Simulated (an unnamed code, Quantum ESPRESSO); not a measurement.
# 5 layers of CaO(001) between Mo(100) leads: ballistic transmission, part 3 of 4

How well does the junction conduct in the ballistic limit? It is: 5 layers of CaO(001) between Mo(100) leads.

Quantum ESPRESSO 7.5; plane-wave DFT, PBE, GBRV ultrasoft pseudopotentials; cross-check by the unnamed code with PAW datasets.

So far. Step 3 (The open system): The run is unpolarised; a magnetic state was not tried, may lie lower and would change T. Step 3 (The open system): At no point does T exceed the number of channels.

## 4. Transmission with pwcond.x, with ewind = 6.0 and epsproj = 1e-07

Level of this step: transmission by pwcond, lead and junction from one cell; plane-wave DFT, PBE, GBRV ultrasoft pseudopotentials (Quantum ESPRESSO).

A sensitivity test on the input.

cond.w.in reads:

```
&inputcond
  outdir = './out'
  prefixt = 'scf'
  tran_file = 'cond.w.dat'
  bdl = 2.0000000000
  bds = 14.6202531646
  ikind = 1
  ewind = 6.0
  epsproj = 1e-07
  nz1 = 7
  energy0 = 0.4
  denergy = -0.4
/
21
  0.00000000 0.00000000 0.01000000
  0.00000000 0.10000000 0.04000000
  0.00000000 0.20000000 0.04000000
  0.00000000 0.30000000 0.04000000
  0.00000000 0.40000000 0.04000000
  0.00000000 0.50000000 0.02000000
  0.10000000 0.10000000 0.04000000
  0.10000000 0.20000000 0.08000000
  0.10000000 0.30000000 0.08000000
  0.10000000 0.40000000 0.08000000
  0.10000000 0.50000000 0.04000000
  0.20000000 0.20000000 0.04000000
  0.20000000 0.30000000 0.08000000
  0.20000000 0.40000000 0.08000000
  0.20000000 0.50000000 0.04000000
  0.30000000 0.30000000 0.04000000
  0.30000000 0.40000000 0.08000000
  0.30000000 0.50000000 0.04000000
  0.40000000 0.40000000 0.04000000
  0.40000000 0.50000000 0.04000000
  0.50000000 0.50000000 0.01000000
3
```

Run with:

```sh
> OMP_NUM_THREADS=1 mpirun -n 4 pwcond.x -in cond.w.in > cond.w.out
```

The program printed:

```text
[banner, memory and clock lines left out]
Program PWCOND v.7.5 starts
[citation notice left out]

[...]
./out/scf.save/

[...]
negative rho (up, down):  5.881E-05 0.000E+00
     Reading collected, re-writing distributed wavefunctions

===== INPUT FILE containing all the regions =====

     GEOMETRY:

     lattice parameter (alat)  =       5.9715  a.u.
     the volume                =    3113.2410 (a.u.)^3
     the cross section         =      35.6592 (a.u.)^2
     l of the unit cell        =      14.6203 (alat)
     number of atoms/cell      =           31
     number of atomic types    =            3

     crystal axes: (cart. coord. in units of alat)
               a(1) = (  1.0000  0.0000  0.0000 )
               a(2) = (  0.0000  1.0000  0.0000 )
               a(3) = (  0.0000  0.0000 14.6203 )

   Cartesian axes

     site n.     atom                  positions (alat units)
          1        Mo     tau(  1)=(  0.0000  0.0000 14.6203  )
          2        Mo     tau(  2)=(  0.5000  0.5000  0.5000  )
          3        Mo     tau(  3)=(  0.0000  0.0000  1.0000  )
          4        Mo     tau(  4)=(  0.5000  0.5000  1.5000  )
          5        Mo     tau(  5)=(  0.0000  0.0000  2.0000  )
          6        Mo     tau(  6)=(  0.5000  0.5000  2.5000  )
          7        Mo     tau(  7)=(  0.0000  0.0000  3.0000  )
          8        Mo     tau(  8)=(  0.5000  0.5000  3.5000  )
          9        Mo     tau(  9)=(  0.0000  0.0000  4.0000  )
         10        Mo     tau( 10)=(  0.5000  0.5000  4.5000  )
         11        O      tau( 11)=(  0.5000  0.5000  5.2278  )
         12        Ca     tau( 12)=(  0.0000  0.0000  5.2278  )
         13        O      tau( 13)=(  0.0000  0.0000  6.0190  )
         14        Ca     tau( 14)=(  0.5000  0.5000  6.0190  )
         15        O      tau( 15)=(  0.5000  0.5000  6.8101  )
         16        Ca     tau( 16)=(  0.0000  0.0000  6.8101  )
         17        O      tau( 17)=(  0.0000  0.0000  7.6013  )
         18        Ca     tau( 18)=(  0.5000  0.5000  7.6013  )
         19        O      tau( 19)=(  0.5000  0.5000  8.3924  )
         20        Ca     tau( 20)=(  0.0000  0.0000  8.3924  )
         21        Mo     tau( 21)=(  0.5000  0.5000  9.1203  )
         22        Mo     tau( 22)=(  0.0000  0.0000  9.6203  )
         23        Mo     tau( 23)=(  0.5000  0.5000 10.1203  )
         24        Mo     tau( 24)=(  0.0000  0.0000 10.6203  )
         25        Mo     tau( 25)=(  0.5000  0.5000 11.1203  )
         26        Mo     tau( 26)=(  0.0000  0.0000 11.6203  )
         27        Mo     tau( 27)=(  0.5000  0.5000 12.1203  )
         28        Mo     tau( 28)=(  0.0000  0.0000 12.6203  )
         29        Mo     tau( 29)=(  0.5000  0.5000 13.1203  )
         30        Mo     tau( 30)=(  0.0000  0.0000 13.6203  )
         31        Mo     tau( 31)=(  0.5000  0.5000 14.1203  )

     nr1s                      =           25
     nr2s                      =           25
     nr3s                      =          360
     nr1sx                     =           25
     nr2sx                     =           25
     nr3sx                     =          360
     nr1                       =           27
     nr2                       =           27
     nr3                       =          400
     nr1x                      =           27
     nr2x                      =           27
     nr3x                      =          400

 _______________________________
  Radii of nonlocal spheres:

     type       ibeta     ang. mom.          radius (alat units)
       Mo         1         0                    0.3744
       Mo         2         0                    0.3744
       Mo         3         1                    0.3744
       Mo         4         1                    0.3744
       Mo         5         2                    0.3744
       Mo         6         2                    0.3744
       O          1         0                    0.2098
       O          2         0                    0.2098
       O          3         1                    0.2098
       O          4         1                    0.2098
       O          5         2                    0.2098
       Ca         1         0                    0.3369
       Ca         2         0                    0.3369
       Ca         3         1                    0.3369
       Ca         4         1                    0.3369
       Ca         5         2                    0.3369
       Ca         6         2                    0.3369
----- General information -----

--- T calc. with identical leads (ikind=1) ---

     nrx                       =           25
     nry                       =           25
     nz1                       =            7

     energy0               =         4.0E-01
     denergy               =        -4.0E-01
     nenergy               =          3
     ecut2d                =         4.0E+01
     ewind                 =         6.0E+00
     epsproj               =         1.0E-07

     number of k_|| points=   21
                       cryst. coord.
        k(    1) = (   0.0000000   0.0000000), wk =   0.0100000
        k(    2) = (   0.0000000   0.1000000), wk =   0.0400000
[...]
k(   21) = (   0.5000000   0.5000000), wk =   0.0100000
----- Information about left/right lead -----

     nocros                   =           18
     noins                    =           54
     norb                     =           90
     norbf                    =          479
     nrz                      =           49

      iorb      type   ibeta   ang. mom.   m       position (alat)
        1        1       1        0        1   taunew(   1)=(  0.0000  0.0000  0.0000)
        2        1       2        0        1   taunew(   2)=(  0.0000  0.0000  0.0000)
[...]
90        1       6        2        5   taunew(  90)=(  0.0000  0.0000  2.0000)
----- Information about scattering region -----

     noins                    =          443
     norb                     =          479
     norbf                    =          479
     nrz                      =          311

      iorb      type   ibeta   ang. mom.   m       position (alat)
        1        1       1        0        1   taunew(   1)=(  0.0000  0.0000  0.0000)
        2        1       2        0        1   taunew(   2)=(  0.0000  0.0000  0.0000)
[...]
479        1       6        2        5   taunew( 479)=(  0.0000  0.0000 12.6203)
 ngper, shell number =          113          19
 ngper, n2d =          113         113
---  E-Ef =    0.4000000  k =    0.0000000   0.0000000
---  ie =          1  ik =          1
 Nchannels of the left tip =            4
 Right moving states:
   k1(2pi/a)   k2(2pi/a)   E-Ef (eV)
  -0.1195358   0.0000039   0.4000000
   0.2734691  -0.0000324   0.4000000
   0.2734691  -0.0000324   0.4000000
  -0.4386172   0.0000027   0.4000000
 Left moving states:
   k1(2pi/a)   k2(2pi/a)   E-Ef (eV)
   0.1195358   0.0000039   0.4000000
  -0.2734691  -0.0000324   0.4000000
  -0.2734691  -0.0000324   0.4000000
   0.4386172   0.0000027   0.4000000

 to transmit
 Band j to band i transmissions and reflections:
    j         i     |T_ij|^2    |R_ij|^2

    1 -->     1     0.00000     1.00000
    1 -->     2     0.00000     0.00000
    1 -->     3     0.00000     0.00000
    1 -->     4     0.00000     0.00000
   Total T_j, R_j =    0.00000  1.00000

    2 -->     1     0.00000     0.00000
    2 -->     2     0.00000     0.19317
    2 -->     3     0.00000     0.80683
    2 -->     4     0.00000     0.00000
   Total T_j, R_j =    0.00000  1.00000

    3 -->     1     0.00000     0.00000
    3 -->     2     0.00000     0.80683
    3 -->     3     0.00000     0.19317
    3 -->     4     0.00000     0.00000
   Total T_j, R_j =    0.00000  1.00000

    4 -->     1     0.00000     0.00000
    4 -->     2     0.00000     0.00000
    4 -->     3     0.00000     0.00000
    4 -->     4     0.00000     1.00000
   Total T_j, R_j =    0.00000  1.00000

E-Ef(ev), T(x2 spins) =    0.4000000   0.0000060
---  E-Ef =    0.0000000  k =    0.0000000   0.0000000
---  ie =          2  ik =          1
 Nchannels of the left tip =            4
 Right moving states:
   k1(2pi/a)   k2(2pi/a)   E-Ef (eV)
   0.1804738  -0.0000356   0.0000000
   0.1804738  -0.0000356   0.0000000
  -0.2335041   0.0000038   0.0000000
   0.4829841   0.0000026   0.0000000
 Left moving states:
   k1(2pi/a)   k2(2pi/a)   E-Ef (eV)
  -0.1804738  -0.0000356   0.0000000
  -0.1804738  -0.0000356   0.0000000
   0.2335041   0.0000038   0.0000000
  -0.4829841   0.0000026   0.0000000

 to transmit
 Band j to band i transmissions and reflections:
    j         i     |T_ij|^2    |R_ij|^2

    1 -->     1     0.00000     0.04192
    1 -->     2     0.00000     0.95808
    1 -->     3     0.00000     0.00000
    1 -->     4     0.00000     0.00000
   Total T_j, R_j =    0.00000  1.00000

    2 -->     1     0.00000     0.95808
    2 -->     2     0.00000     0.04192
    2 -->     3     0.00000     0.00000
    2 -->     4     0.00000     0.00000
   Total T_j, R_j =    0.00000  1.00000

    3 -->     1     0.00000     0.00000
    3 -->     2     0.00000     0.00000
    3 -->     3     0.00000     1.00000
    3 -->     4     0.00000     0.00000
   Total T_j, R_j =    0.00000  1.00000

    4 -->     1     0.00000     0.00000
    4 -->     2     0.00000     0.00000
    4 -->     3     0.00000     0.00000
    4 -->     4     0.00000     1.00000
   Total T_j, R_j =    0.00000  1.00000

E-Ef(ev), T(x2 spins) =    0.0000000   0.0000009
---  E-Ef =   -0.4000000  k =    0.0000000   0.0000000
---  ie =          3  ik =          1
 Nchannels of the left tip =            4
 Right moving states:
   k1(2pi/a)   k2(2pi/a)   E-Ef (eV)
   0.0713511  -0.0000405  -0.4000000
   0.0713511  -0.0000405  -0.4000000
  -0.3622665   0.0000038  -0.4000000
   0.4087076   0.0000026  -0.4000000
 Left moving states:
   k1(2pi/a)   k2(2pi/a)   E-Ef (eV)
  -0.0713511  -0.0000405  -0.4000000
  -0.0713511  -0.0000405  -0.4000000
   0.3622665   0.0000038  -0.4000000
  -0.4087076   0.0000026  -0.4000000

 to transmit
 Band j to band i transmissions and reflections:
    j         i     |T_ij|^2    |R_ij|^2

    1 -->     1     0.00000     0.00182
    1 -->     2     0.00000     0.99818
    1 -->     3     0.00000     0.00000
    1 -->     4     0.00000     0.00000
   Total T_j, R_j =    0.00000  1.00000

    2 -->     1     0.00000     0.99818
    2 -->     2     0.00000     0.00182
    2 -->     3     0.00000     0.00000
    2 -->     4     0.00000     0.00000
   Total T_j, R_j =    0.00000  1.00000

    3 -->     1     0.00000     0.00000
    3 -->     2     0.00000     0.00000
    3 -->     3     0.00000     1.00000
    3 -->     4     0.00000     0.00000
   Total T_j, R_j =    0.00000  1.00000

    4 -->     1     0.00000     0.00000
    4 -->     2     0.00000     0.00000
    4 -->     3     0.00000     0.00000
    4 -->     4     0.00000     1.00000
   Total T_j, R_j =    0.00000  1.00000

E-Ef(ev), T(x2 spins) =   -0.4000000   0.0000005
 ngper, shell number =          114          59
 ngper, n2d =          114         114
[... further energies and points left out ...]
---  E-Ef =    0.4000000  k =    0.5000000   0.5000000
---  ie =          1  ik =         21
 Nchannels of the left tip =            2
 Right moving states:
   k1(2pi/a)   k2(2pi/a)   E-Ef (eV)
  -0.3133497  -0.0000385   0.4000000
  -0.3133497  -0.0000385   0.4000000
 Left moving states:
   k1(2pi/a)   k2(2pi/a)   E-Ef (eV)
   0.3133497  -0.0000385   0.4000000
   0.3133497  -0.0000385   0.4000000

 to transmit
 Band j to band i transmissions and reflections:
    j         i     |T_ij|^2    |R_ij|^2

    1 -->     1     0.01622     0.05682
    1 -->     2     0.00000     0.92696
   Total T_j, R_j =    0.01622  0.98378

    2 -->     1     0.00000     0.92696
    2 -->     2     0.01622     0.05682
   Total T_j, R_j =    0.01622  0.98378

E-Ef(ev), T(x2 spins) =    0.4000000   0.0648781
---  E-Ef =    0.0000000  k =    0.5000000   0.5000000
---  ie =          2  ik =         21
 Nchannels of the left tip =            2
 Right moving states:
   k1(2pi/a)   k2(2pi/a)   E-Ef (eV)
  -0.3868828  -0.0000399   0.0000000
  -0.3868828  -0.0000399   0.0000000
 Left moving states:
   k1(2pi/a)   k2(2pi/a)   E-Ef (eV)
   0.3868828  -0.0000399   0.0000000
   0.3868828  -0.0000399   0.0000000

 to transmit
 Band j to band i transmissions and reflections:
    j         i     |T_ij|^2    |R_ij|^2

    1 -->     1     0.00295     0.04977
    1 -->     2     0.00000     0.94728
   Total T_j, R_j =    0.00295  0.99705

    2 -->     1     0.00000     0.94728
    2 -->     2     0.00295     0.04977
   Total T_j, R_j =    0.00295  0.99705

E-Ef(ev), T(x2 spins) =    0.0000000   0.0118114
---  E-Ef =   -0.4000000  k =    0.5000000   0.5000000
---  ie =          3  ik =         21
 Nchannels of the left tip =            2
 Right moving states:
   k1(2pi/a)   k2(2pi/a)   E-Ef (eV)
  -0.4614947  -0.0000416  -0.4000000
  -0.4614947  -0.0000416  -0.4000000
 Left moving states:
   k1(2pi/a)   k2(2pi/a)   E-Ef (eV)
   0.4614947  -0.0000416  -0.4000000
   0.4614947  -0.0000416  -0.4000000

 to transmit
 Band j to band i transmissions and reflections:
    j         i     |T_ij|^2    |R_ij|^2

    1 -->     1     0.00089     0.03898
    1 -->     2     0.00000     0.96013
   Total T_j, R_j =    0.00089  0.99911

    2 -->     1     0.00000     0.96013
    2 -->     2     0.00089     0.03898
   Total T_j, R_j =    0.00089  0.99911

E-Ef(ev), T(x2 spins) =   -0.4000000   0.0035561
   T_tot     0.40000      0.85808E-03
   T_tot     0.00000      0.26552E-03
   T_tot    -0.40000      0.97263E-04

[...]
```

Beside the run it was changed from:

| quantity | this run | unchanged run | difference |
| --- | --- | --- | --- |
| transmission at the Fermi level, one spin | 1.33e-4 | 1.33e-4 | -2.0e-7 |
| lead channels at the Fermi level, one spin | 1.62 | 1.62 | 0 |

Over all energies T moves by up to 2.3e-6, at 0.4 eV.

The physical values in this table move by up to 0.15 %.

## 5. Transmission with pwcond.x, with ikind = 2

Another try, with an input changed as a hurried user might.

cond.bad.in reads:

```
&inputcond
  outdir = './out'
  prefixt = 'scf'
  tran_file = 'cond.bad.dat'
  bdl = 2.0000000000
  bds = 14.6202531646
  ikind = 2
  ewind = 4.0
  epsproj = 1e-05
  nz1 = 7
  energy0 = 0.4
  denergy = -0.4
/
21
  0.00000000 0.00000000 0.01000000
  0.00000000 0.10000000 0.04000000
  0.00000000 0.20000000 0.04000000
  0.00000000 0.30000000 0.04000000
  0.00000000 0.40000000 0.04000000
  0.00000000 0.50000000 0.02000000
  0.10000000 0.10000000 0.04000000
  0.10000000 0.20000000 0.08000000
  0.10000000 0.30000000 0.08000000
  0.10000000 0.40000000 0.08000000
  0.10000000 0.50000000 0.04000000
  0.20000000 0.20000000 0.04000000
  0.20000000 0.30000000 0.08000000
  0.20000000 0.40000000 0.08000000
  0.20000000 0.50000000 0.04000000
  0.30000000 0.30000000 0.04000000
  0.30000000 0.40000000 0.08000000
  0.30000000 0.50000000 0.04000000
  0.40000000 0.40000000 0.04000000
  0.40000000 0.50000000 0.04000000
  0.50000000 0.50000000 0.01000000
3
```

Run with:

```sh
> OMP_NUM_THREADS=1 mpirun -n 4 pwcond.x -in cond.bad.in > cond.bad.out
```

The program printed:

```text
[banner, memory and clock lines left out]
Program PWCOND v.7.5 starts

          URL

     ./out/scf.save/

     IMPORTANT: XC functional enforced from input :
     Exchange-correlation= PBE
                           (   1   4   3   4   0   0   0)
     Any further DFT definition will be discarded
     Please, verify this is what you really want

     Check: negative core charge=   -0.000002

     negative rho (up, down):  5.881E-05 0.000E+00
     Reading collected, re-writing distributed wavefunctions

===== INPUT FILE containing all the regions =====

     GEOMETRY:

     lattice parameter (alat)  =       5.9715  a.u.
     the volume                =    3113.2410 (a.u.)^3
     the cross section         =      35.6592 (a.u.)^2
     l of the unit cell        =      14.6203 (alat)
     number of atoms/cell      =           31
     number of atomic types    =            3

     crystal axes: (cart. coord. in units of alat)
               a(1) = (  1.0000  0.0000  0.0000 )
               a(2) = (  0.0000  1.0000  0.0000 )
               a(3) = (  0.0000  0.0000 14.6203 )

   Cartesian axes

     site n.     atom                  positions (alat units)
          1        Mo     tau(  1)=(  0.0000  0.0000 14.6203  )
          2        Mo     tau(  2)=(  0.5000  0.5000  0.5000  )
          3        Mo     tau(  3)=(  0.0000  0.0000  1.0000  )
          4        Mo     tau(  4)=(  0.5000  0.5000  1.5000  )
          5        Mo     tau(  5)=(  0.0000  0.0000  2.0000  )
          6        Mo     tau(  6)=(  0.5000  0.5000  2.5000  )
          7        Mo     tau(  7)=(  0.0000  0.0000  3.0000  )
          8        Mo     tau(  8)=(  0.5000  0.5000  3.5000  )
          9        Mo     tau(  9)=(  0.0000  0.0000  4.0000  )
         10        Mo     tau( 10)=(  0.5000  0.5000  4.5000  )
         11        O      tau( 11)=(  0.5000  0.5000  5.2278  )
         12        Ca     tau( 12)=(  0.0000  0.0000  5.2278  )
         13        O      tau( 13)=(  0.0000  0.0000  6.0190  )
         14        Ca     tau( 14)=(  0.5000  0.5000  6.0190  )
         15        O      tau( 15)=(  0.5000  0.5000  6.8101  )
         16        Ca     tau( 16)=(  0.0000  0.0000  6.8101  )
         17        O      tau( 17)=(  0.0000  0.0000  7.6013  )
         18        Ca     tau( 18)=(  0.5000  0.5000  7.6013  )
         19        O      tau( 19)=(  0.5000  0.5000  8.3924  )
         20        Ca     tau( 20)=(  0.0000  0.0000  8.3924  )
         21        Mo     tau( 21)=(  0.5000  0.5000  9.1203  )
         22        Mo     tau( 22)=(  0.0000  0.0000  9.6203  )
         23        Mo     tau( 23)=(  0.5000  0.5000 10.1203  )
         24        Mo     tau( 24)=(  0.0000  0.0000 10.6203  )
         25        Mo     tau( 25)=(  0.5000  0.5000 11.1203  )
         26        Mo     tau( 26)=(  0.0000  0.0000 11.6203  )
         27        Mo     tau( 27)=(  0.5000  0.5000 12.1203  )
         28        Mo     tau( 28)=(  0.0000  0.0000 12.6203  )
         29        Mo     tau( 29)=(  0.5000  0.5000 13.1203  )
         30        Mo     tau( 30)=(  0.0000  0.0000 13.6203  )
         31        Mo     tau( 31)=(  0.5000  0.5000 14.1203  )

     nr1s                      =           25
     nr2s                      =           25
     nr3s                      =          360
     nr1sx                     =           25
     nr2sx                     =           25
     nr3sx                     =          360
     nr1                       =           27
     nr2                       =           27
     nr3                       =          400
     nr1x                      =           27
     nr2x                      =           27
     nr3x                      =          400

 _______________________________
  Radii of nonlocal spheres:

     type       ibeta     ang. mom.          radius (alat units)
       Mo         1         0                    0.3744
       Mo         2         0                    0.3744
       Mo         3         1                    0.3744
       Mo         4         1                    0.3744
       Mo         5         2                    0.3744
       Mo         6         2                    0.3744
       O          1         0                    0.2098
       O          2         0                    0.2098
       O          3         1                    0.2098
       O          4         1                    0.2098
       O          5         2                    0.2098
       Ca         1         0                    0.3369
       Ca         2         0                    0.3369
       Ca         3         1                    0.3369
       Ca         4         1                    0.3369
       Ca         5         2                    0.3369
       Ca         6         2                    0.3369

 %%%%%%%%%%%%%%%%%%%%%%%%%%%%%%%%%%%%%%%%%%%%%%%%%%%%%%%%%%%%%%%%%%%%%%%%%%%%%%
     Error in routine init_orbitals (1):
     Too big atomic spheres
 %%%%%%%%%%%%%%%%%%%%%%%%%%%%%%%%%%%%%%%%%%%%%%%%%%%%%%%%%%%%%%%%%%%%%%%%%%%%%%

     stopping ...
[the rest left out]
```

The input was rejected at the start.

The program's message: “Error in routine init_orbitals (1): Too big atomic spheres”

The change that led to it: inputcond.ikind = 2.

The message: “init_orbitals (1): Too big atomic spheres”. ikind = 2 asks for a second, right-hand lead, for which no boundary (bdr) or run was given; ikind = 1 fits one lead on both sides.

(Continued in part 4 of 4.)

[Logs are printed without paths, hosts, clocks, repeated set-up lines and the standing remarks that a program may print on its own settings, such as how far it seeks lower states.]

[Hosts, paths, dates, database ids (printed as entryN), source tags and the programs' standing remarks are cut or masked in the printed files.]

[Maps of the electrostatic potential energy from the unnamed code leave out the sawtooth potential of an applied field or a dipole correction, so their vacuum need not be flat; planar profiles and work functions include it.]
